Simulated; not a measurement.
**YAs (model cell, started as wurtzite): phonon inputs changed**

Wanted: the effect of changed and faulty phonon settings on YAs (model cell, started as wurtzite).

Program: an electronic-structure code. Level of theory: DFT PBEsol, scalar-relativistic, plane waves, PAW; PAW set soft_1. Results are calculated unless marked as measured.

Report form: the programs' logs are mostly left out.

The structure was built from a prototype and need not be the compound's stable phase.

### Step 1. The starting structure

The structure is hexagonal, space group P6_3/mmc (No. 194). The conventional cell has a = 4.873 Å, b = 4.873 Å, c = 5.685 Å, α = 90.00°, β = 90.00°, γ = 120.00°. Nearest to Y lie 5 As at 2.81 to 2.84 Å. As has 5 Y at 2.81 to 2.84 Å nearest. Farther neighbours are not listed.

### Step 2. Zone-centre response

The cell comes from relaxations at this level that are not shown. The zone centre comes first: it holds the modes that light can see, as far as symmetry allows. No field response is asked, since the mesh shows no gap.

Contents of input.yaml:

```yaml
crystal:
  lattice:
    - [4.872940627, 3.1064e-06, 0.0]
    - [-2.4364730038, 4.2200888209, 0.0]
    - [0.0, 0.0, 5.6852706394]
  atoms:
    - { symbol: "Y", position: [0.3333333333, 0.6666666667, -0.0625] }
    - { symbol: "Y", position: [0.6666666667, 0.3333333333, 0.4375] }
    - { symbol: As, position: [0.3333333333, 0.6666666667, 0.4375] }
    - { symbol: As, position: [0.6666666667, 0.3333333333, 0.9375] }
kpoints:
  mp_grid: { grid: [12, 12, 8] }
hamiltonian:
  xc: pbesol
  pseudopotentials: { kind: paw, paw: { folder: soft_1 }, xc_functional: pbe }
scf:
  occupations: { method: methfessel_paxton, width: 0.2 }
output:
  eigenvalues: true
phonons:
  method: dfpt
```

On the command line:

```bash
> dft run input.yaml --threads 4 --pin off --max-ram 10240MiB --backend cpu --events-out ev --progress --plain --runs-dir out
```

Wall time 2.9 min (4 threads of Arm Neoverse V1, shared host); peak memory 3.6 GiB; 11 min of CPU time.

Numbers from this step:

| Property | Result |
| --- | --- |
| volume per atom | 29.23 Å³ |
| gap on the k-mesh | 0 eV |
| sum-rule residual before enforcement | 3.66e-5 eV/Å² |
| point group | 6/mmm |
| highest optical mode at the zone centre (no LO-TO term) | 208.4 cm⁻¹ |
| lowest optical zone-centre mode | 97.68 cm⁻¹ |

Patterns of degenerate modes are one choice out of their space. The modes at Γ (shares of kinetic energy by element, %):

```
mode  frequency (cm⁻¹)  symmetry  Y %  As %
   1               0.0  acoustic   54    46
   2               0.0  acoustic   54    46
   3               0.0  acoustic   54    46
   4              97.7       E2g   53    47
   5              97.7       E2g   53    47
   6             118.6       B1g   56    44
   7             172.6       A2u   46    54
   8             195.1       E2g   47    53
   9             195.1       E2g   47    53
  10             200.7       E1u   46    54
  11             200.7       E1u   46    54
  12             208.4       B1g   44    56
```

Displacements in mode 5 (97.7 cm⁻¹), the largest set to 1:
```
Y1   0.98  0.00  0.00
Y2  -0.98  0.00  0.00
As3 -1.00  0.00  0.00
As4  1.00  0.00  0.00
```

Displacements in mode 9 (195.1 cm⁻¹), the largest set to 1:
```
Y1   0.86 -0.05  0.00
Y2  -0.86  0.05  0.00
As3  1.00 -0.06  0.00
As4 -1.00  0.06  0.00
```

Before it was imposed, the acoustic sum rule was missed by 3.7e-5 eV/Å². Small misses are needed for a sound result but don't prove that mesh and cutoff are converged. The lowest optical mode is real, 97.7 cm⁻¹.

### Step 3. Response at finite wavevector

Stability and thermal properties need the whole zone. Linear response on a 2×2×2 q mesh gives force constants as far as a supercell of that size would.

Changes to input.yaml since step 2:

```diff
@@ -21 +21,9 @@
   method: dfpt
+  qmesh: [2, 2, 2]
+  temperatures: { t_max: 1000, t_step: 50 }
+  qpath:
+    path:
+      - [[0.0, 0.0, 0.0], [0.5, 0.0, 0.0], [0.33333333, 0.33333333, 0.0], [0.0, 0.0, 0.0], [0.0, 0.0, 0.5], [0.5, 0.0, 0.5], [0.33333333, 0.33333333, 0.5], [0.0, 0.0, 0.5]]
+      - [[0.5, 0.0, 0.5], [0.5, 0.0, 0.0]]
+      - [[0.33333333, 0.33333333, 0.5], [0.33333333, 0.33333333, 0.0]]
+    npoints: 10
```

It took 10 min on 4 threads; peak memory 3.1 GiB.

This step gave:

| Item | Value |
| --- | --- |
| sum-rule residual before enforcement | 2.10e-5 eV/Å² |
| lowest frequency on the path | 0 cm⁻¹ |
| highest frequency on the path or at a solved wavevector | 213.5 cm⁻¹ |
| mean frequency | 149.7 cm⁻¹ |
| Debye temperature (second moment) | 295 K |
| logarithmic mean frequency | 136.2 cm⁻¹ |
| lowest mode on the q mesh (acoustic modes at Γ apart) | 18.47 cm⁻¹ |
| zero-point energy per atom | 27.84 meV |
| heat capacity at 300 K | 23.78 J/(mol atoms K) |
| vibrational entropy at 300 K | 36.16 J/(mol atoms K) |

Frequencies (cm⁻¹) solved at each irreducible wavevector; negative means imaginary. Frequencies by wavevector, by row:

```
q in reciprocal lattice units  star  mode 1  mode 2  mode 3  mode 4  mode 10  mode 11  mode 12
                        0 0 0     1       0       0       0    97.7    200.7    200.7    208.4
                     0 0 -0.5     1    66.1    66.1    66.1    66.1    198.3    200.2    200.2
                     0 -0.5 0     3    18.5    74.1   100.4   103.8    198.1    203.8    204.6
                  0 -0.5 -0.5     3    74.7    74.7   130.6   130.6    195.3    205.2    205.2
```

Symmetry leaves 4 wavevectors to solve. The lowest mode among them, the acoustic zeros apart, lies at q = (0, -0.5, 0) and is real, 18.5 cm⁻¹.

### Step 4. Test: finite displacements in a 5×5×3 supercell

The change under test: finite displacements in a 5×5×3 supercell. Against the base run the input also has a cap on SCF iterations.

This step: DFT PBEsol, scalar-relativistic, plane waves, PAW.

Changes to input.yaml since step 3:

```diff
@@ -17,2 +17,3 @@
   occupations: { method: methfessel_paxton, width: 0.2 }
+  max_iter: 100
 output:
@@ -20,4 +21,4 @@
 phonons:
-  method: dfpt
-  qmesh: [2, 2, 2]
+  method: fd
+  supercell: [5, 5, 3]
   temperatures: { t_max: 1000, t_step: 50 }
```

Run time: 0.03 s. Hardware: 4 threads; peak memory 0.032 GiB.

The input was rejected at the start.

The program's message: “Error: 3 input errors — fix all and re-run
  1. invalid value for `phonons.supercell`: axis 0: the count 5 must divide kpoints.mp_grid.grid dimension 12 — the displaced supercells solve the k-mesh fol …”

The fault put into the input: a supercell that doesn't divide the k mesh.

### Step 5. Test: first element's mass doubled

The change under test: first element's mass doubled. Force constants stay, and frequencies scale with the masses.

This step: DFT PBEsol, scalar-relativistic, plane waves, PAW; PAW set soft_1.

Changes to input.yaml since step 4:

```diff
@@ -17,3 +17,2 @@
   occupations: { method: methfessel_paxton, width: 0.2 }
-  max_iter: 100
 output:
@@ -21,4 +20,4 @@
 phonons:
-  method: fd
-  supercell: [5, 5, 3]
+  method: dfpt
+  qmesh: [2, 2, 2]
   temperatures: { t_max: 1000, t_step: 50 }
@@ -30 +29,2 @@
     npoints: 10
+  masses: [{ species: "Y", mass: 177.812 }]
```

Elapsed: 11 min, on 4 threads; peak memory 3.1 GiB.

This step gave:

```
highest frequency on the path or at a solved wavevector    : 191.6 cm⁻¹
mean frequency                                             : 128.5 cm⁻¹
Debye temperature (second moment)                          : 257 K
logarithmic mean frequency                                 : 114.5 cm⁻¹
highest optical mode at the zone centre (no LO-TO term)    : 188.1 cm⁻¹
lowest optical zone-centre mode                            : 77.65 cm⁻¹
lowest mode on the q mesh (acoustic modes at Γ apart)      : 15.08 cm⁻¹
zero-point energy per atom                                 : 23.89 meV
heat capacity at 300 K                                     : 24.05 J/(mol atoms K)
vibrational entropy at 300 K                               : 40.34 J/(mol atoms K)
edges of the widest gap between branches, on path and mesh : 139, 147 cm⁻¹
```

Frequencies (cm⁻¹) solved at each irreducible wavevector; negative means imaginary. Frequencies by wavevector, by row:

```
q in reciprocal lattice units  star  mode 1  mode 2  mode 3  mode 4  mode 10  mode 11  mode 12
                        0 0 0     1       0       0       0    77.7    176.2    176.2    188.1
                     0 0 -0.5     1      53      53      53      53    175.1    189.4    189.4
                     0 -0.5 0     3    15.1    58.9    79.2    82.8    177.8    181.4    183.4
                  0 -0.5 -0.5     3    60.2    60.2    94.1    94.1    171.5    190.6    190.6
```

With first element's mass doubled the modes on the same q mesh, paired by rank, move by up to 48.5 cm⁻¹.

### Step 6. Test: spin polarisation on

The change under test: spin polarisation on. A non-magnetic cell should fall back to the same result. Against the base run the input also has no q mesh and Gaussian smearing of 0.05 eV.

Contents of input.yaml:

```yaml
crystal:
  lattice:
    - [4.872940627, 3.1064e-06, 0.0]
    - [-2.4364730038, 4.2200888209, 0.0]
    - [0.0, 0.0, 5.6852706394]
  atoms:
    - { symbol: "Y", position: [0.3333333333, 0.6666666667, -0.0625], spin: 1.0 }
    - { symbol: "Y", position: [0.6666666667, 0.3333333333, 0.4375] }
    - { symbol: As, position: [0.3333333333, 0.6666666667, 0.4375] }
    - { symbol: As, position: [0.6666666667, 0.3333333333, 0.9375] }
kpoints:
  mp_grid: { grid: [12, 12, 8] }
hamiltonian:
  xc: pbesol
  pseudopotentials: { kind: paw, paw: { folder: soft_1 }, xc_functional: pbe }
scf:
  occupations: { method: gaussian, width: 0.05 }
output:
  eigenvalues: true
  populations: true
magnetization:
  spin_polarized: true
phonons:
  method: dfpt
```

It took 5.4 min on 4 threads; peak memory 5.2 GiB.

Numbers from this step:

```
sum-rule residual before enforcement                    : 3.26e-5 eV/Å²
highest optical mode at the zone centre (no LO-TO term) : 208.4 cm⁻¹
lowest optical zone-centre mode                         : 97.64 cm⁻¹
```

Patterns of degenerate modes are one choice out of their space. Modes at Γ, with each element's share of the kinetic energy:

```
mode  frequency (cm⁻¹)  symmetry  Y %  As %
   1               0.0  acoustic   54    46
   2               0.0  acoustic   54    46
   3               0.0  acoustic   54    46
   4              97.6       E2g   53    47
   5              97.6       E2g   53    47
   6             118.6       B1g   56    44
   7             172.2       A2u   46    54
   8             195.0       E2g   47    53
   9             195.0       E2g   47    53
  10             200.4       E1u   46    54
  11             200.4       E1u   46    54
  12             208.4       B1g   44    56
```

With spin polarisation on the modes at Γ move by up to 0.4 cm⁻¹.

### Step 7. What came out

```json
{"highest optical mode at the zone centre (no LO-TO term), base": "208 cm⁻¹", "lowest optical zone-centre mode, base": "97.7 cm⁻¹", "highest optical mode at the zone centre (no LO-TO term), first element's mass doubled": "188 cm⁻¹", "lowest optical zone-centre mode, first element's mass doubled": "77.7 cm⁻¹", "highest optical mode at the zone centre (no LO-TO term), spin polarisation on": "208 cm⁻¹", "lowest optical zone-centre mode, spin polarisation on": "97.6 cm⁻¹"}
```

In words: Of the tests that ran, the largest move (48.5 cm⁻¹) comes with first element's mass doubled. With finite displacements in a 5×5×3 supercell the run was refused at the start: a supercell that doesn't divide the k mesh. With first element's mass doubled the modes on the same q mesh, paired by rank, move by up to 48.5 cm⁻¹. With spin polarisation on the modes at Γ move by up to 0.4 cm⁻¹. The relaxed cell left the space group of the starting entry, even within 0.1 Å, so it may not be the phase that the entry, or a measurement on it, describes. With no gap, or one that is small against the smearing, the frequencies hang on the k mesh and the smearing, most of all near Kohn anomalies. The PAW files were made for PBE and serve the other functionals too. The starting cell was built on a prototype and not taken from a measurement, so the phase need not exist. These are harmonic frequencies at zero temperature: anharmonic shifts, linewidths and thermal expansion are left out.

[Logs are printed without paths, hosts, clocks, repeated set-up lines and the standing remarks that a program may print on its own settings, such as how far it seeks lower states.]

[Hosts, paths, dates, database ids (printed as entryN), source tags and the programs' standing remarks are cut or masked in the printed files.]
